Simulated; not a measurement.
# Photoemission of K on a GaN sheet in every 8 sites, part 5 of 6

What would XPS and angle-resolved spectra of K on a GaN sheet in every 8 sites look like?

DFT, PBE, plane-wave PAW, default files, scalar-relativistic (the session's first sound run).

So far, work function, upper face (eV): step 3 (relaxation) 2.03; step 4 (bands, DOS and potential) 1.95.

In doubt: the core-hole state may not be the lowest, which bears on core levels.

## Step 5: Core holes

XPS shifts tell sites apart. Each chosen atom gets a core hole in a self-consistent pass of its own.

The input, input.yaml:

```yaml
crystal:
  lattice:
    - [6.42, 0.0, 0.0]
    - [-3.21, 5.5598830923, 0.0]
    - [0.0, 0.0, 16.4846102083]
  atoms:
    - { symbol: K_h, position: [0.4988560078, 1.0003782141, 0.5891613771], spin: 0.3 }
    - { symbol: N_h, position: [0.8322153567, 0.6670787116, 0.4011852249], spin: 0.3 }
    - { symbol: Ga_h, position: [0.6665319614, 0.8327600986, 0.4154557162] }
    - { symbol: Ga_h, position: [0.1635803459, 0.8327605804, 0.4154546157], spin: 0.3 }
    - { symbol: Ga_h, position: [0.666532077, 0.3357147976, 0.4154576818] }
    - { symbol: Ga, position: [0.1655469008, 0.3337449375, 0.4363144018] }
    - { symbol: N_h, position: [0.8283518731, 0.165147325, 0.4349008701] }
    - { symbol: "N", position: [0.33414588, 0.6709401951, 0.4349037781], spin: 0.3 }
    - { symbol: "N", position: [0.3341442822, 0.1651474782, 0.4349000812], spin: 0.3 }
magnetization:
  spin_polarized: true
kpoints:
  mp_grid: { grid: [12, 12, 1] }
scf:
  occupations: { method: fermi_dirac, width: 0.03 }
  n_extra_bands: 9
hamiltonian:
  xc: pbe
  pseudopotentials: { kind: paw }
output:
  forces: true
  write_potential: true
  volumetric_format: []
  core_levels:
    shells: { Ga_h: "2p", K_h: "2p", N_h: "1s" }
    counted_from: fermi_level
efield:
  axis: 3
  dipole_correction: true
```

Started as:

```sh
$ dft run input.yaml --threads 8 --pin off --max-ram 12288MiB --backend cpu --events-out ev --progress --plain --runs-dir out
```

Numbers of over 12 decimals in the logs are rounded to 6 here.

Log:

```text
[...]
Crystal: 9 atoms, lattice volume = 588.409 Å³
Basis set: ecut = 420 eV, 11575 PW (Γ), exchange–correlation on 90×90×240 points (8 copies of the dense FFT grid, shifted against one another)
Bands: 50, of which v1, the nominal top of the filled ones, is band 41 counted from 1 (40 counted from 0)
Symmetry: 1 space group operations
k-points: 74 of 144 (time reversal used)
[...]
Starting moments: Σ|m| = 1.5 μB on 5 of 9 sites
[...]
SCF iter   1: F=—  HF=-18219.165921 eV  |F-HF|=—  |Δ(HF+E_count)|=         —  Δρ=4.08e-2 (↑3.40e-2 ↓4.08e-2)  dr2=4.64e1  dr2_m=3.24e-1  M=0.115 μB ∫|m|=0.200 μB  β_m=0.30  ethr=3.10e-3  p=-0.000 e·Å  D=-1.28e-6 V/Å  ΔV_dip=0.00 eV  dr2_dipole=4.95e-1  V_vac-E_F(+/−)=5.23/5.23 eV  ⟨swp⟩=9.0  Hψ=34177  notcnv=0
[...]
SCF iter  22: F=-18206.463723 eV  HF=-18206.463723 eV  |F-HF|=2.95e-10  |Δ(HF+E_count)|=   1.28e-8  Δρ=1.17e-7 (↑1.17e-7 ↓1.11e-7)  dr2=2.22e-10  dr2_m=9.03e-12  M=0.000 μB ∫|m|=0.000 μB  ethr=1.00e-12  p=0.154 e·Å  D=4.73e-2 V/Å  ΔV_dip=-0.78 eV  dr2_dipole=7.00e-12  V_vac-E_F(+/−)=1.95/2.73 eV  ⟨swp⟩=5.7  Hψ=40944  notcnv=0
[...]
SCF 1 converged in 22 iterations: F = -18206.463723 eV  dr2 = 2.22e-10
[...]
── core hole 1/6: 2p of K_h 0 ──
── 2p of K_h 0: 294.456 eV over the cell without the hole, in 16 iterations ──
── core hole 2/6: 1s of N_h 1 ──
── 1s of N_h 1: 396.977 eV over the cell without the hole, in 19 iterations ──
── core hole 3/6: 2p of Ga_h 2 ──
── 2p of Ga_h 2: 1122.566 eV over the cell without the hole, in 18 iterations ──
── core hole 4/6: 2p of Ga_h 3 ──
── 2p of Ga_h 3: 1122.566 eV over the cell without the hole, in 18 iterations ──
── core hole 5/6: 2p of Ga_h 4 ──
── 2p of Ga_h 4: 1122.566 eV over the cell without the hole, in 18 iterations ──
── core hole 6/6: 1s of N_h 6 ──
── 1s of N_h 6: 396.976 eV over the cell without the hole, in 17 iterations ──
SCF converged after 22 iterations
Magnetization: 0.0001 μB (40.5001 up, 40.4999 down)
Absolute magnetization: 0.0001 μB (∫|ρ↑−ρ↓|, with the PAW one-centre terms)
[...]
Per-site moments (μB) at R_I (Å): [(5.6708280249807515e-6, 1.292720), (2.7017323635542215e-7, 0.766139), (-6.733004939057372e-8, 0.766139), (-4.975241301773859e-8, 0.766139), (-6.734655197941955e-8, 0.766139), (-4.509782290323981e-8, 0.773400), (1.256105943506937e-6, 0.773400), (6.407476940427405e-7, 0.773401), (6.405806680120085e-7, 0.773400)]
Free energy (F): -18206.463723 eV
[...]
Internal energy: -18206.457118 eV  (E = F + TS)
E sigma→0 (E₀):  -18206.460420 eV
Entropy (-TS):   -0.006605 eV (-0.734 meV/atom)
Fermi energy:    0.494025 eV
Dipole field:    D = 0.047294 V/Å  (p = 0.153788 e·Å, saw-weighted, corrected)
Work function:   Φ+ = 1.9486 eV (in doubt: plateau slope 1.2e-2 eV/Å)   Φ− = 2.7303 eV
[...]
--- Forces (eV/Å), atoms counted from 1 ---
  atom   1  K_h      0.00001538     0.00004194    -0.00161627
  atom   2  N_h     -0.00003632    -0.00002223     0.00020823
  atom   3  Ga_h     0.00064054    -0.00027000    -0.00096654
  atom   4  Ga_h    -0.00063288    -0.00031436    -0.00096959
  atom   5  Ga_h     0.00001143     0.00066941    -0.00098191
  atom   6  Ga      -0.00001148    -0.00006934    -0.00225715
  atom   7  N_h     -0.00034447    -0.00027101     0.00212016
  atom   8  N       -0.00004504     0.00050054     0.00208980
  atom   9  N        0.00040285    -0.00026492     0.00213656
  max |Σ_I F_I| component: 2.37e-4 eV/Å
--- Band table (eV; the first three rows and the last of 148) ---
  k-point 0 ↑: bands = [... 37 lower, -2.8133, -2.4366, -2.4366, -0.6615, 0.5202, 2.0355, 2.1266, 2.1266, ... 5 higher]
  k-point 1 ↑: bands = [... 37 lower, -2.8242, -2.5176, -2.4559, -0.5481, 0.5714, 2.0621, 2.1123, 2.1451, ... 5 higher]
  k-point 2 ↑: bands = [... 37 lower, -2.8879, -2.6594, -2.5076, -0.2878, 0.7225, 2.0691, 2.1478, 2.2013, ... 5 higher]
  k-point 73 ↓: bands = [... 37 lower, -3.4458, -2.7995, -2.6901, 0.9820, 1.1103, 1.7996, 1.9244, 2.3558, ... 5 higher]
--- Core levels from the Fermi level (as output.core_levels.counted_from types it; a hole's nearest image at 6.4 Å) ---
  atom         alike  shell      binding/eV   shift/eV difference/eV images/eV   SCF
  K_h 0            1     2p         294.456     +0.000       294.456         –    16
  N_h 1            1     1s         396.977     +0.000       396.977         –    19
  Ga_h 2           1     2p        1122.566     +0.000      1122.566         –    18
  Ga_h 3           1     2p        1122.566     -0.000      1122.566         –    18
  Ga_h 4           1     2p        1122.566     +0.000      1122.566         –    18
  N_h 6            1     1s         396.976     -0.001       396.976         –    17
  the dataset of K_h with a 2p hole: scattering error 0.002 eV (0.006 eV in the local channel); free atom: scalar-relativistic, large and small components
  the two lines of K_h's 2p: 2p1/2 +1.862 eV and 2p3/2 -0.931 eV off its levels, 1 : 2 in strength
  the dataset of N_h with a 1s hole: scattering error 0.002 eV (0.002 eV in the local channel); free atom: scalar-relativistic, large and small components
  the dataset of Ga_h with a 2p hole: scattering error 0.006 eV; free atom: scalar-relativistic, large and small components
  the two lines of Ga_h's 2p: 2p1/2 +18.051 eV and 2p3/2 -9.026 eV off its levels, 1 : 2 in strength
  K_h 0 2p: seeded_moment_not_kept, stability_check_not_made
  N_h 1 1s: seeded_moment_not_kept, stability_check_not_made
  Ga_h 2 2p: seeded_moment_not_kept, stability_check_not_made
  Ga_h 3 2p: seeded_moment_not_kept, stability_check_not_made
  Ga_h 4 2p: seeded_moment_not_kept, stability_check_not_made
  N_h 6 1s: seeded_moment_not_kept, stability_check_not_made
```

Run time: 16 min. Hardware: 8 threads of Arm Neoverse V2, shared host; peak memory 3.6 GiB.

Levels are total-energy differences with one electron taken from the core. The electron goes to the Fermi level, so the difference is a binding energy from E_F. The hole's nearest image is 6.4 Å away.

```
atom                region  shell  level (eV)  shift (eV)  potential at nucleus, shift (V)       j lines (eV)                                            doubts
  K1  outermost added atom     2p      294.46           -                            +0.00    296.32 / 293.53  seeded moment not kept, stability check not made
  N2         4.8 Å from K1     1s      396.98       +0.00                            -0.00                  -  seeded moment not kept, stability check not made
 Ga3         3.4 Å from K1     2p     1122.57       -0.00                            +0.00  1140.62 / 1113.54  seeded moment not kept, stability check not made
 Ga4         3.4 Å from K1     2p     1122.57       -0.00                            +0.00  1140.62 / 1113.54  seeded moment not kept, stability check not made
 Ga5         3.4 Å from K1     2p     1122.57       +0.00                            +0.00  1140.62 / 1113.54  seeded moment not kept, stability check not made
  N7         3.1 Å from K1     1s      396.98       +0.00                            +0.00                  -  seeded moment not kept, stability check not made
```

Levels of p, d and f shells are means over their two j lines, weighted by degeneracy; the splitting comes from the atom's own solve. Shifts count from the last listed atom of each element. A higher potential at the nucleus binds core electrons more tightly, so that column is a rough initial-state shift.

The N 1s lines of the listed atoms alone (other atoms of the cell aren't counted), as Gaussians 0.3 eV wide, no depth weighting. Table of intensity by N 1s level; read off at these points:

```
N 1s level (eV)  intensity (%)
         396.40        0.00368
         396.50         0.0935
         396.60           1.29
         396.70           9.56
         396.80           38.4
         396.90           83.6
         396.98            100
         397.00           98.3
         397.10           62.5
         397.20           21.5
         397.30           4.00
         397.40          0.401
         397.50         0.0217
         397.60         6.4e-4
```

The Ga 2p3/2 lines of the listed atoms alone (other atoms of the cell aren't counted), as Gaussians 0.3 eV wide, no depth weighting. Intensity against Ga 2p3/2 level; read off at these points:

Ga 2p3/2 level (eV), intensity (%) and a bar:
```
  1112.90          0 
  1113.00          0 
  1113.10          0 
  1113.20          3 #
  1113.30         17 #####
  1113.40         54 ################
  1113.50         95 #############################
  1113.53        100 ##############################
  1113.60         90 ###########################
  1113.70         46 ##############
  1113.80         13 ####
  1113.90          2 #
  1114.00          0 
  1114.10          0
```

No moment survives the cycle: this start ends non-magnetic.

[end of part 5 of 6]

[Logs are printed without paths, hosts, clocks, repeated set-up lines and the standing remarks that a program may print on its own settings, such as how far it seeks lower states.]

[Hosts, paths, dates, database ids (printed as entryN), source tags and the programs' standing remarks are cut or masked in the printed files.]

[Maps of the electrostatic potential energy from the program leave out the sawtooth potential of an applied field or a dipole correction, so their vacuum need not be flat; work functions include it.]
